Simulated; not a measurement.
## NaCl (model cell, started as NiAs type): phonon inputs changed

Aim: a phonon run on NaCl (model cell, started as NiAs type) at the usual settings, then tests of other inputs against it.

Calculated with an electronic-structure code; DFT PBEsol, scalar-relativistic, plane waves, PAW.

Report form: the programs' logs are mostly left out.

The structure was built from a prototype and need not be the compound's stable phase.

## 1. Set-up

It takes space group P6_3/mmc (No. 194, hexagonal). The conventional cell has a = 3.885 Å, b = 3.885 Å, c = 6.748 Å, α = 90.00°, β = 90.00°, γ = 120.00°. Na has 6 Cl at 2.81 Å nearest. Cl has 6 Na at 2.81 Å nearest. Farther neighbours and most contacts between anions are not listed.

## 2. Response at finite wavevector

The cell comes from relaxations at this level that are not shown. The mesh has a single point along some directions, so zone-edge points there are not solved. Linear response on a 2×2×1 q mesh gives force constants as far as a supercell of that size would.

input.yaml reads:

```yaml
crystal:
  lattice:
    - [3.8849606516, 0.0, 0.0]
    - [-1.9424803258, 3.364474617, 0.0]
    - [0.0, 0.0, 6.7481349738]
  atoms:
    - { symbol: Na, position: [0.0, 0.0, 0.0] }
    - { symbol: Na, position: [0.0, 0.0, 0.5] }
    - { symbol: Cl, position: [0.3333333333, 0.6666666667, 0.25] }
    - { symbol: Cl, position: [0.6666666667, 0.3333333333, 0.75] }
kpoints:
  mp_grid: { grid: [6, 6, 4] }
hamiltonian:
  xc: pbesol
scf:
  occupations: { method: fixed }
output:
  eigenvalues: true
phonons:
  method: dfpt
  dielectric: true
  rigid_motions: translations
  raman: true
  qmesh: [2, 2, 1]
  temperatures: { t_max: 1000, t_step: 50 }
  qpath:
    path:
      - [[0.0, 0.0, 0.0], [0.5, 0.0, 0.0], [0.33333333, 0.33333333, 0.0], [0.0, 0.0, 0.0], [0.0, 0.0, 0.5], [0.5, 0.0, 0.5], [0.33333333, 0.33333333, 0.5], [0.0, 0.0, 0.5]]
      - [[0.5, 0.0, 0.5], [0.5, 0.0, 0.0]]
      - [[0.33333333, 0.33333333, 0.5], [0.33333333, 0.33333333, 0.0]]
    npoints: 10
```

Run with:

```bash
$ dft run input.yaml --threads 4 --pin off --max-ram 7168MiB --backend cpu --events-out ev --progress --plain --runs-dir out
```

Wall time 2.2 min (4 threads of Arm Neoverse V2, shared host); peak memory 1.1 GiB.

This step gave:

```
gap on the k-mesh                                             : 4.899 eV
volume per atom                                               : 22.05 Å³
sum-rule residual before enforcement                          : 1.47e-4 eV/Å²
miss of the charge sum rule                                   : 0.001030 e
estimated error of the dielectric tensor                      : 0.005159
estimated error of the Born charges                           : 0.01015 e
point group                                                   : 6/mmm
highest optical mode at the zone centre (no LO-TO term)       : 240.4 cm⁻¹
lowest optical zone-centre mode                               : 110.5 cm⁻¹
mean high-frequency dielectric constant                       : 2.564
largest Born charge (third of the trace)                      : 1.092 e
mean static dielectric constant                               : 6.065
top of the zone-centre spectrum with the field                : 261.0 cm⁻¹
lowest mode on the q mesh (acoustic modes at Γ apart)         : 75.24 cm⁻¹
highest frequency at a solved wavevector (no LO-TO term at Γ) : 240.4 cm⁻¹
```

Frequencies (cm⁻¹) solved at each irreducible wavevector; negative means imaginary. Frequencies by wavevector, by row:

```
q in reciprocal lattice units  star  mode 1  mode 2  mode 3  mode 4  mode 10  mode 11  mode 12
                        0 0 0     1       0       0       0   110.5    171.1    171.4    240.4
                     0 -0.5 0     3    75.2     101   115.9   122.1    174.2      191    217.6
```

Symmetry leaves 2 wavevectors to solve. The lowest mode among them, the acoustic zeros apart, lies at q = (0, -0.5, 0) and is real, 75.2 cm⁻¹.

## 3. Test: spin polarisation on

The change under test: spin polarisation on. A non-magnetic cell should fall back to the same result. Against the base run the input also has no Raman tensors, no q mesh and Gaussian smearing of 0.05 eV.

input.yaml reads:

```yaml
crystal:
  lattice:
    - [3.8849606516, 0.0, 0.0]
    - [-1.9424803258, 3.364474617, 0.0]
    - [0.0, 0.0, 6.7481349738]
  atoms:
    - { symbol: Na, position: [0.0, 0.0, 0.0], spin: 1.0 }
    - { symbol: Na, position: [0.0, 0.0, 0.5] }
    - { symbol: Cl, position: [0.3333333333, 0.6666666667, 0.25] }
    - { symbol: Cl, position: [0.6666666667, 0.3333333333, 0.75] }
kpoints:
  mp_grid: { grid: [6, 6, 4] }
hamiltonian:
  xc: pbesol
scf:
  occupations: { method: gaussian, width: 0.05 }
output:
  eigenvalues: true
  populations: true
magnetization:
  spin_polarized: true
phonons:
  method: dfpt
  dielectric: true
  rigid_motions: translations
```

Wall time 61 s (4 threads); peak memory 0.84 GiB.

This step gave:

| Property | Result |
| --- | --- |
| gap by spin | 4.899, 4.899 eV |
| sum-rule residual before enforcement | 1.50e-4 eV/Å² |
| miss of the charge sum rule | 0.002530 e |
| estimated error of the dielectric tensor | 0.004835 |
| estimated error of the Born charges | 0.01069 e |
| largest Born charge (third of the trace) | 1.091 e |
| mean static dielectric constant | 6.064 |

Without the LO-TO term. Patterns of degenerate modes are one choice out of their space. The modes at Γ (shares of kinetic energy by element, %):

```
mode  frequency (cm⁻¹)  symmetry  Na %  Cl %
   1               0.0  acoustic    39    61
   2               0.0  acoustic    39    61
   3               0.0  acoustic    39    61
   4             110.5       E2g     0   100
   5             110.5       E2g     0   100
   6             118.1       E2u   100     0
   7             118.1       E2u   100     0
   8             161.9       E1u    61    39
   9             161.9       E1u    61    39
  10             171.1       B1g     0   100
  11             171.4       A2u    61    39
  12             240.4       B2u   100     0
```

Displacements in mode 5 (110.5 cm⁻¹), the largest set to 1:
```
Na1  0.00  0.00  0.00
Na2  0.00  0.00  0.00
Cl3 -1.00  0.04  0.00
Cl4  1.00 -0.04  0.00
```

Displacements in mode 7 (118.1 cm⁻¹), the largest set to 1:
```
Na1 -1.00 -0.08  0.00
Na2  1.00  0.08  0.00
Cl3  0.00  0.00  0.00
Cl4  0.00  0.00  0.00
```

With spin polarisation on the modes at Γ move by less than 0.1 cm⁻¹.

## 4. Test: Fermi-Dirac smearing 0.25 eV

The change under test: Fermi-Dirac smearing 0.25 eV. Smearing changes how the states near the Fermi level or the gap screen a displacement. Against the base run the input also has no Raman tensors.

input.yaml reads:

```yaml
crystal:
  lattice:
    - [3.8849606516, 0.0, 0.0]
    - [-1.9424803258, 3.364474617, 0.0]
    - [0.0, 0.0, 6.7481349738]
  atoms:
    - { symbol: Na, position: [0.0, 0.0, 0.0] }
    - { symbol: Na, position: [0.0, 0.0, 0.5] }
    - { symbol: Cl, position: [0.3333333333, 0.6666666667, 0.25] }
    - { symbol: Cl, position: [0.6666666667, 0.3333333333, 0.75] }
kpoints:
  mp_grid: { grid: [6, 6, 4] }
hamiltonian:
  xc: pbesol
scf:
  occupations: { method: fermi_dirac, width: 0.25 }
output:
  eigenvalues: true
phonons:
  method: dfpt
  dielectric: true
  rigid_motions: translations
  qmesh: [2, 2, 1]
  temperatures: { t_max: 1000, t_step: 50 }
  qpath:
    path:
      - [[0.0, 0.0, 0.0], [0.5, 0.0, 0.0], [0.33333333, 0.33333333, 0.0], [0.0, 0.0, 0.0], [0.0, 0.0, 0.5], [0.5, 0.0, 0.5], [0.33333333, 0.33333333, 0.5], [0.0, 0.0, 0.5]]
      - [[0.5, 0.0, 0.5], [0.5, 0.0, 0.0]]
      - [[0.33333333, 0.33333333, 0.5], [0.33333333, 0.33333333, 0.0]]
    npoints: 10
```

The job ended after 2.1 s (4 threads; peak memory 0.38 GiB).

The run ended with an error after its SCF cycle had converged; no result of it is taken.

## 5. Test: a path without a q mesh

The change under test: a path without a q mesh. Against the base run the input also has no Raman tensors and a cap on SCF iterations.

input.yaml, the sections that differ from step 4:

```yaml
scf:
  occupations: { method: fixed }
  max_iter: 60
phonons:
  method: dfpt
  dielectric: true
  rigid_motions: translations
  qpath: { path: [[0, 0, 0], [0.5, 0, 0]], npoints: 10 }
# crystal, kpoints, hamiltonian, output: as in step 4
```

It took 0.02 s on 4 threads; peak memory 0.15 GiB.

The input was rejected at the start.

The program's message: “Error: invalid value for `phonons.qpath`: set with method: dfpt but no qmesh — the dispersion is interpolated from the force constants that qmesh's solves give; without qmesh the run has at most the z …”

The fault put into the input: a path without a q mesh.

## 6. What came out

```yaml
highest_optical_mode_at_the_zone_centre_no_lo_to_term_base: 240 cm⁻¹
lowest_optical_zone_centre_mode_base: 111 cm⁻¹
highest_optical_mode_at_the_zone_centre_no_lo_to_term_spin_polarisation_on: 240 cm⁻¹
lowest_optical_zone_centre_mode_spin_polarisation_on: 111 cm⁻¹
```

**Reading.** With spin polarisation on the modes at Γ move by less than 0.1 cm⁻¹. With Fermi-Dirac smearing 0.25 eV the run ended with an error. With a path without a q mesh the run was refused at the start: a path without a q mesh. The q mesh is too sparse to interpolate, so only the solved wavevectors are given. The program warns that the interpolation holds no quadrupole term, so branches close to Γ can be off in this crystal. The starting cell was built on a prototype and not taken from a measurement, so the phase need not exist. These are harmonic frequencies at zero temperature: anharmonic shifts, linewidths and thermal expansion are left out.

[Logs are printed without paths, hosts, clocks, repeated set-up lines and the standing remarks that a program may print on its own settings, such as how far it seeks lower states.]

[Hosts, paths, dates, database ids (printed as entryN), source tags and the programs' standing remarks are cut or masked in the printed files.]
